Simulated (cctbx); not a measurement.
## Diagnosing a refinement

Cell a = 6.0340 Å, b = 6.0340 Å, c = 3.8890 Å, α = 90.00°, β = 90.00°, γ = 90.00°; space group P4/mmm (no. 123).

Simulated single-crystal data (cctbx): Mo Kα, λ = 0.71073 Å, to d = 0.7 Å, 95 % of the full sphere, strongest reflection 5000 counts, noise from counting, a 1.5 % proportional error and a noise floor of 4 counts (s.d.); no absorption.

An isotropic refinement with weights 1/σ² prints:

```text
Rint 0.031, 160 unique reflections to 0.70 A
cycle     R1     wR2    GooF  max shift (A)
   1  0.0424  0.0734   4.283   0.00000
   2  0.0088  0.0173   1.012   0.00000
final R1 0.0088 wR2 0.0173 GooF 1.012  parameters 2  data/parameter 80.0
atom        x        y        z      Ueq    occ   su(xyz)  su(Uiso or U11)
Pt1    0.00000  0.00000  0.00000   0.0163  1.000  0.00000  0.0001
Rb1    0.50000  0.00000  0.50000   0.0194  1.000  0.00000  0.0001
difference map: max 0.55 min -0.44 rms 0.10
Q1    0.5000  0.5000  0.0000    1    0.55  3.59 A from Rb1
Q2    0.5000  0.5000  0.2204    2    0.42  3.21 A from Rb1
Q3    0.2652  0.2652  0.5000    4    0.38  2.14 A from Rb1
Q4    0.1542  0.3069  0.0000    8    0.38  2.07 A from Pt1
Q5    0.2063  0.2063  0.1130    8    0.35  1.81 A from Pt1
Q6    0.1342  0.1342  0.5000    4    0.35  2.26 A from Pt1
```

Q: Accept it or mend it, and why?

It can stand. The set-up had a fault (start far from the minimum), but the refinement still reached the right minimum: R1 = 0.0088, wR2 = 0.0173, GooF = 1.01 against R1 = 0.0088, wR2 = 0.0173, GooF = 1.01 for the right model.

The compound is Rb2Pt. The right model at the same level gives:

```text
Rint 0.031, 160 unique reflections to 0.70 A
cycle     R1     wR2    GooF  max shift (A)
   1  0.0424  0.0734   4.283   0.00000
   2  0.0088  0.0173   1.012   0.00000
final R1 0.0088 wR2 0.0173 GooF 1.012  parameters 2  data/parameter 80.0
atom        x        y        z      Ueq    occ   su(xyz)  su(Uiso or U11)
Pt1    0.00000  0.00000  0.00000   0.0163  1.000  0.00000  0.0001
Rb1    0.50000  0.00000  0.50000   0.0194  1.000  0.00000  0.0001
difference map: max 0.55 min -0.44 rms 0.10
Q1    0.5000  0.5000  0.0000    1    0.55  3.59 A from Rb1
Q2    0.5000  0.5000  0.2204    2    0.42  3.21 A from Rb1
Q3    0.2652  0.2652  0.5000    4    0.38  2.14 A from Rb1
Q4    0.1542  0.3069  0.0000    8    0.38  2.07 A from Pt1
Q5    0.2063  0.2063  0.1130    8    0.35  1.81 A from Pt1
Q6    0.1342  0.1342  0.5000    4    0.35  2.26 A from Pt1
```

Isotropic U is held between 0.0001 and 1 Å² by the program, and listed peak heights are interpolated, so they can pass the grid's maximum.

This is a model crystal, built by substitution and not relaxed, with assumed displacement parameters.

What the underlying runs cost (cctbx, Rb2Pt), all on 1 thread of Arm Neoverse N1, shared host:

| run | wall time |
| --- | --- |
| refinement | 0.5 s |
| refinement (altered settings) | 0.48 s |

[Middle refinement cycles are left out of these outputs.]

[Logs are printed without paths, hosts, clocks, repeated set-up lines and the standing remarks that a program may print on its own settings, such as how far it seeks lower states.]
